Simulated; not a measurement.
# The valence band of Na2MgMnP2O7F3 as photoemission sees it, part 4 of 5

What would valence photoemission of Na2MgMnP2O7F3 look like, and what sets its shape?

DFT, PBE, plane-wave PAW, default files, scalar-relativistic (the session's first sound run).

So far. Step 2 (The base run): At this level the gap is 1.18 eV on the path.

### Step 4. With r²SCAN

This step: DFT, r2SCAN, plane-wave PAW, default files, scalar-relativistic.

The run is repeated with r²SCAN on the same cell, to see how much the levels hang on the functional.

The input, input.yaml:

```yaml
crystal:
  lattice:
    - [4.8325424116, 0.0, 0.0]
    - [-1.45406914, 5.4221184018, 0.0]
    - [-0.3802246942, -2.3615061507, 8.1128866003]
  atoms:
    - { symbol: Mn, position: [0.581064, 0.505565, 0.179446], spin: 4.0 }
    - { symbol: P, position: [0.196398, 0.731773, 0.445302] }
    - { symbol: P, position: [0.902796, 0.203283, 0.875002] }
    - { symbol: Mg, position: [0.350682, 0.35207, 0.660676] }
    - { symbol: Na, position: [0.256072, 0.855815, 0.998389] }
    - { symbol: Na, position: [0.86638, 0.111138, 0.317804] }
    - { symbol: F, position: [0.707837, 0.253515, 0.720545] }
    - { symbol: F, position: [0.776575, 0.770346, 0.093781] }
    - { symbol: F, position: [0.315943, 0.218432, 0.213942] }
    - { symbol: O, position: [0.175893, 0.010379, 0.508883] }
    - { symbol: O, position: [0.920132, 0.935273, 0.819196] }
    - { symbol: O, position: [0.898674, 0.543724, 0.366389] }
    - { symbol: O, position: [0.322308, 0.632487, 0.576605] }
    - { symbol: O, position: [0.404031, 0.74876, 0.304241] }
    - { symbol: O, position: [0.720582, 0.254838, 0.016207] }
    - { symbol: O, position: [0.185498, 0.412704, 0.881879] }
magnetization:
  spin_polarized: true
kpoints:
  mp_grid: { grid: [6, 4, 4] }
  band_path:
    path:
      - [[0.0, 0.0, 0.0], [-0.5, 0.0, 0.0]]
      - [[0.0, 0.0, -0.5], [0.0, 0.0, 0.0], [0.0, -0.5, 0.0]]
      - [[0.5, -0.5, 0.5], [0.0, 0.0, 0.0], [0.0, -0.5, 0.5]]
      - [[0.5, -0.5, 0.0], [0.0, 0.0, 0.0], [-0.5, 0.0, 0.5]]
    npoints: 8
scf:
  occupations: { method: fermi_dirac, width: 0.02 }
  n_extra_bands: 36
hamiltonian:
  xc: r2scan
  pseudopotentials: { kind: paw }
output:
  forces: true
  stress: true
  dos:
    projected: true
    de: 0.05
    e_range: [-30, 12]
    nscf_kmesh: { grid: [8, 8, 6] }
  fatbands: true
```

Launch:

```bash
> dft run input.yaml --threads 4 --pin off --max-ram 8192MiB --backend cpu --events-out ev --progress --plain --runs-dir out
```

Numbers of over 12 decimals in the logs are rounded to 6 here.

The program printed:

```text
[...]
Crystal: 16 atoms, lattice volume = 212.579 Å³
Basis set: ecut = 500 eV, 5405 PW (Γ), exchange–correlation on 144×180×256 points (64 copies of the dense FFT grid, shifted against one another)
Bands: 94, of which v1, the nominal top of the filled ones, is band 58 counted from 1 (57 counted from 0)
Symmetry: 1 space group operations
[...]
k-points: 52 of 96 (time reversal used)
[...]
Starting moments: Σ|m| = 4 μB on 1 of 16 sites
[...]
SCF iter   1: F=—  HF=-16762.811337 eV  |F-HF|=—  |Δ(HF+E_count)|=         —  Δρ=1.18e-1 (↑1.18e-1 ↓9.99e-2)  dr2=1.19e2  dr2_τ=8.46e-1  dr2_m=7.67e-1  M=4.413 μB ∫|m|=4.729 μB  β_m=1.00  ethr=3.10e-3  ⟨swp⟩=7.3  Hψ=50271  notcnv=0  defer=1704
[...]
SCF iter  16: F=-16749.780564 eV  HF=-16749.780564 eV  |F-HF|=2.42e-9  |Δ(HF+E_count)|=   8.20e-9  Δρ=1.06e-6 (↑9.10e-7 ↓1.06e-6)  dr2=7.01e-9  dr2_τ=1.46e-10  dr2_m=1.04e-10  M=4.000 μB ∫|m|=4.227 μB  ethr=3.62e-11  ⟨swp⟩=12.9  Hψ=76121  notcnv=0
SCF 1 converged in 16 iterations: F = -16749.780564 eV  dr2 = 7.01e-9
[...]
this state was not tested for a lower state beside it, because the mixer in use, unlike msr1, does not test its closes by its own steps (another_mixer; see scf.mixing.algorithm and scf.lower_state_search)
[...]
SCF converged after 16 iterations
Magnetization: 4.0000 μB (60.0000 up, 56.0000 down)
Absolute magnetization: 4.2369 μB (∫|ρ↑−ρ↓|, with the PAW one-centre terms)
[...]
Per-site moments (μB) at R_I (Å): [(3.251219, 0.773575), (0.00423701, 0.632167), (0.00127712, 0.611252), (0.000115801, 0.791655), (0.000182399, 0.948184), (0.000183565, 0.928256), (0.00148111, 0.701368), (0.022129, 0.773575), (0.025449, 0.775155), (-0.00965155, 0.638534), (-0.005977, 0.611252), (0.071097, 0.638132), (0.00864467, 0.632167), (-0.00173712, 0.659510), (0.00347083, 0.630163), (0.00912501, 0.636031)]
Free energy (F): -16749.780564 eV
[...]
Internal energy: -16749.780564 eV  (E = F + TS)
E sigma→0 (E₀):  -16749.780564 eV
Fermi energy:    4.202078 eV
[...]
--- Forces (eV/Å), atoms counted from 1 ---
  atom   1  Mn    -0.09700525     0.14752463     0.04695207
  atom   2  P      0.00997067     0.10287373     0.02265755
  atom   3  P      0.03957576    -0.00259133    -0.12682563
  atom   4  Mg     0.01699528    -0.00949056    -0.00215949
  atom   5  Na    -0.06965878    -0.00542024     0.05299798
  atom   6  Na     0.01743798    -0.02109447    -0.03746228
  atom   7  F      0.18292825    -0.17926069     0.36056373
  atom   8  F     -0.12703842    -0.55934660     0.32549777
  atom   9  F      0.25198118     0.53768948    -0.09051811
  atom  10  O      0.17202840    -0.34477806    -0.10912675
  atom  11  O     -0.21134224     0.59268750     0.22907043
  atom  12  O      0.19361136     0.24988279    -0.01777302
  atom  13  O     -0.23114705     0.17840348    -0.38555570
  atom  14  O      0.13513499    -0.45448856    -0.04123066
  atom  15  O      0.10310147     0.19486349    -0.11446934
  atom  16  O     -0.38654881    -0.42749355    -0.11265680
  max |Σ_I F_I| component: 3.90e-5 eV/Å
--- Stress (GPa, compression-positive) ---
       -4.599254      -0.096346       0.550627
       -0.096349      -5.852781      -0.082013
        0.550626      -0.082007      -4.347140
  P = ⅓ Tr σ = -4.9331 GPa (-49.331 kbar)
--- Band table (eV; the first three rows and the last of 104) ---
  k-point 0 ↑: bands = [... 54 lower, 1.9980, 2.1073, 2.2852, 2.4457, 2.4786, 3.2872, 5.0522, 7.8046, ... 32 higher]
  k-point 1 ↑: bands = [... 54 lower, 1.9910, 2.0887, 2.2684, 2.4003, 2.4845, 3.2884, 5.0542, 8.0448, ... 32 higher]
  k-point 2 ↑: bands = [... 54 lower, 1.9793, 2.0532, 2.2380, 2.3742, 2.4911, 3.2892, 5.0557, 8.4681, ... 32 higher]
  k-point 51 ↓: bands = [... 54 lower, 2.3330, 2.4449, 6.5833, 6.6695, 6.7800, 7.2908, 7.4142, 10.3180, ... 32 higher]
```

It took 22 min on 4 threads of Arm Neoverse N1, shared host; peak memory 4.6 GiB; 88 min of CPU time.

Numbers from this step:

```yaml
free_energy: -16749.7806 eV
fermi_energy: 4.202 eV
absolute_magnetization: 4.237 μB
pressure: -4.933 GPa
gap_on_the_k_mesh: 1.556 eV
share_of_occupied_states_in_no_projected_shell: 0.0096 of the occupied states in the window
gap_on_the_path: 1.556 eV
least_direct_gap_on_the_path: 1.587 eV
```

Electronic bands along the path, in eV, zero at the valence-band maximum; # counts the bands kept:

| point | up #31 | up #32 | up #33 | up #34 | down #27 | down #28 | down #29 | down #30 |
| --- | --- | --- | --- | --- | --- | --- | --- | --- |
| Γ | -1.13 | -0.97 | -0.94 | -0.13 | -1.27 | -1.10 | -0.99 | -0.97 |
| halfway | -1.20 | -1.01 | -0.73 | -0.09 | -1.27 | -1.10 | -1.01 | -0.97 |
| X | -1.19 | -1.05 | -0.60 | -0.03 | -1.26 | -1.10 | -1.04 | -0.98 |
| jump to Y | -1.18 | -1.04 | -0.93 | -0.13 | -1.31 | -1.10 | -1.03 | -0.95 |
| halfway | -1.15 | -1.02 | -0.93 | -0.13 | -1.29 | -1.10 | -1.01 | -0.95 |
| Γ | -1.13 | -0.97 | -0.94 | -0.13 | -1.27 | -1.10 | -0.99 | -0.97 |
| halfway | -1.17 | -1.01 | -0.93 | -0.14 | -1.32 | -1.11 | -1.07 | -0.93 |
| Z | -1.24 | -1.02 | -0.91 | -0.15 | -1.32 | -1.23 | -1.10 | -0.90 |
| jump to R2 | -1.25 | -1.19 | -0.60 | 0.00 | -1.26 | -1.24 | -1.08 | -0.97 |
| halfway | -1.18 | -1.06 | -0.73 | -0.10 | -1.31 | -1.10 | -1.05 | -0.97 |
| Γ | -1.13 | -0.97 | -0.94 | -0.13 | -1.27 | -1.10 | -0.99 | -0.97 |
| halfway | -1.09 | -1.02 | -0.93 | -0.14 | -1.35 | -1.12 | -1.01 | -0.95 |
| T2 | -1.06 | -1.05 | -0.92 | -0.14 | -1.43 | -1.14 | -1.03 | -0.91 |
| jump to U2 | -1.19 | -1.09 | -0.56 | -0.03 | -1.44 | -1.16 | -0.97 | -0.95 |
| halfway | -1.20 | -1.09 | -0.73 | -0.09 | -1.26 | -1.15 | -1.07 | -0.96 |
| Γ | -1.13 | -0.97 | -0.94 | -0.13 | -1.27 | -1.10 | -0.99 | -0.97 |
| halfway | -1.15 | -1.06 | -0.75 | -0.07 | -1.27 | -1.12 | -1.03 | -0.96 |
| V2 | -1.14 | -1.02 | -0.59 | -0.02 | -1.33 | -1.07 | -1.03 | -0.96 |

Of the projections kept (Mn s, Mn d, P s, P p, Mg s, Na s, F p, O s, O p, not projected), the largest for each band there; the rest of the weight can lie on other orbitals:

| point | up #31 | up #32 | up #33 | up #34 | down #27 | down #28 | down #29 | down #30 |
| --- | --- | --- | --- | --- | --- | --- | --- | --- |
| Γ | O p 0.82 | O p 0.93 | O p 0.79 | O p 0.48 | O p 0.93 | O p 0.95 | O p 0.97 | O p 0.97 |
| X | O p 0.81 | O p 0.93 | O p 0.74 | O p 0.53 | O p 0.95 | O p 0.93 | O p 0.96 | O p 0.93 |
| Y | O p 0.80 | O p 0.88 | O p 0.80 | O p 0.48 | O p 0.95 | O p 0.96 | O p 0.95 | O p 0.96 |
| Γ | O p 0.82 | O p 0.93 | O p 0.79 | O p 0.48 | O p 0.93 | O p 0.95 | O p 0.97 | O p 0.97 |
| Z | O p 0.63 | O p 0.74 | O p 0.85 | O p 0.47 | O p 0.94 | O p 0.94 | O p 0.94 | O p 0.98 |
| R2 | O p 0.85 | O p 0.82 | O p 0.73 | O p 0.55 | O p 0.93 | O p 0.96 | O p 0.95 | O p 0.93 |

The DOS has structure finer than the step of the table below, so its rows give means over 1 eV, whole bins alone (the curve runs from -28.0 to 12.8 eV). Peaks (eV: height): total -26.5: 20, -22.2: 60.3, -21.5: 20, -18.9: 20; O 2p -2.9: 10.7, -2.5: 14.9, -1.3: 10.2, -1.0: 16.4; F 2p -9.7: 8.91, -6.2: 7.17, -5.1: 4.90, -3.8: 8.28; Mn 3d 1.7: 4.70, 3.4: 9.07, 3.9: 7.16, 4.1: 6.66; P 3p -20.0: 3.48, -19.2: 3.28, -18.9: 3.21, 10.3: 2.72.

* holds the states left over by the projection beside any projected weight of its own, shared among the starred shells. Table of DOS by E, zero at the valence-band maximum; means over each step; 7 of 15 lines; values in states/eV/cell:

| E (eV) | total | O 2p | F 2p | Mn 3d | P 3p | O 2s | P 3s |
| --- | --- | --- | --- | --- | --- | --- | --- |
| -27 | 1.41 | 0.00776 | 0.00896 | 6.0e-5 | 0.0728 | 0.0122 | 0.0602 |
| -26 | 0.590 | 0.00325 | 0.00375 | 2.5e-5 | 0.0305 | 0.00511 | 0.0252 |
| -25 | 0 | 0 | 0 | 0 | 0 | 0 | 0 |
| -24 | 3.66 | 0.00371 | 0.00636 | 0.0485 | 0.00416 | 0.00353 | 5.4e-4 |
| -23 | 0.344 | 4.7e-4 | 6.5e-4 | 5.6e-4 | 3.2e-4 | 1.6e-4 | 4.5e-5 |
| -22 | 13.4 | 0.104 | 0.0156 | 0.00806 | 0.0440 | 0.990 | 0.285 |
| -21 | 2.59 | 0.187 | 0.00325 | 0.00988 | 0.0164 | 1.60 | 0.582 |
| -20 | 2.00 | 0.0377 | 0.00182 | 0.00938 | 0.356 | 1.54 | 0.00214 |
| -19 | 8.00 | 0.150 | 0.00253 | 0.0314 | 1.33 | 6.27 | 0.0221 |
| -18 | 0 | 0 | 0 | 0 | 0 | 0 | 0 |
| -17 | 0 | 0 | 0 | 0 | 0 | 0 | 0 |
| -16 | 0 | 0 | 0 | 0 | 0 | 0 | 0 |
| -15 | 0 | 0 | 0 | 0 | 0 | 0 | 0 |
| -14 | 0 | 0 | 0 | 0 | 0 | 0 | 0 |
| -13 | 0 | 0 | 0 | 0 | 0 | 0 | 0 |
| -12 | 0 | 0 | 0 | 0 | 0 | 0 | 0 |
| -11 | 0 | 0 | 0 | 0 | 0 | 0 | 0 |
| -10 | 2.00 | 0.342 | 1.01 | 0.0149 | 0.110 | 0.217 | 0.189 |
| -9 | 0.0997 | 0.0571 | 0.00282 | 0.00390 | 0.00117 | 0.0165 | 0.0127 |
| -8 | 3.43 | 1.86 | 0.404 | 0.110 | 0.164 | 0.460 | 0.285 |
| -7 | 2.48 | 1.06 | 0.878 | 0.0290 | 0.246 | 0.164 | 0.0312 |
| -6 | 9.50 | 4.24 | 3.24 | 0.540 | 0.752 | 0.388 | 0.0211 |
| -5 | 6.71 | 2.63 | 2.69 | 0.690 | 0.307 | 0.209 | 0.0102 |
| -4 | 9.94 | 3.32 | 5.35 | 0.694 | 0.195 | 0.115 | 0.00798 |
| -3 | 12.6 | 9.16 | 2.29 | 0.382 | 0.232 | 0.0893 | 0.00765 |
| -2 | 7.91 | 5.64 | 0.758 | 1.17 | 0.115 | 0.0302 | 0.00209 |
| -1 | 8.37 | 6.98 | 0.254 | 0.919 | 0.0445 | 0.0402 | 0.00295 |
| 0 | 1.01 | 0.516 | 0.0555 | 0.399 | 0.00380 | 0.0125 | 5.0e-4 |
| 1 | 0.0342 | 0.00682 | 0.00569 | 0.0194 | 1.6e-4 | 9.4e-4 | 1.3e-4 |
| 2 | 0.966 | 0.192 | 0.168 | 0.545 | 0.00501 | 0.0256 | 0.00303 |
| 3 | 3 | 0.123 | 0.116 | 2.70 | 0.0171 | 0.00583 | 0.00453 |
| 4 | 2.00 | 0.176 | 0.127 | 1.50 | 0.0157 | 0.0630 | 0.0129 |
| 5 | 0.532 | 0.0313 | 0.00780 | 0.0143 | 0.00462 | 0.0738 | 0.0431 |
| 6 | 1.30 | 0.111 | 0.0242 | 0.0157 | 0.0447 | 0.125 | 0.133 |
| 7 | 2.32 | 0.228 | 0.0429 | 0.0155 | 0.283 | 0.156 | 0.194 |
| 8 | 4.26 | 0.467 | 0.126 | 0.0151 | 0.908 | 0.177 | 0.288 |
| 9 | 5.90 | 0.509 | 0.0960 | 0.0151 | 0.936 | 0.236 | 0.409 |
| 10 | 7.48 | 0.826 | 0.0661 | 0.0136 | 1.86 | 0.267 | 0.347 |
| 11 | 7.70 | 0.804 | 0.0446 | 0.0185 | 1.36 | 0.169 | 0.453 |
| 12 | 5.72 | 0.391 | 0.0237 | 0.0104 | 0.521 | 0.0698 | 0.246 |

The two runs compared:

| quantity | this run | base run | difference |
| --- | --- | --- | --- |
| gap on the path (eV) | 1.5562 | 1.1845 | 0.372 |
| least direct gap on the path (eV) | 1.5866 | 1.2106 | 0.376 |
| gap on the k-mesh (eV) | 1.5562 | 1.1845 | 0.372 |

One result that differs is the gap on the k-mesh, 1.56 eV against 1.18 eV.

At this level the gap is 1.56 eV on the path.

(Part 4 of 5 ends here.)

[Logs are printed without paths, hosts, clocks, repeated set-up lines and the standing remarks that a program may print on its own settings, such as how far it seeks lower states.]

[Hosts, paths, dates, database ids (printed as entryN), source tags and the programs' standing remarks are cut or masked in the printed files.]

[Maps of the electrostatic potential energy from the program leave out the sawtooth potential of an applied field or a dipole correction, so their vacuum need not be flat; work functions include it.]

[Peak lists hold at most the 14 tallest peaks of each spectrum; further lines can be left out.]
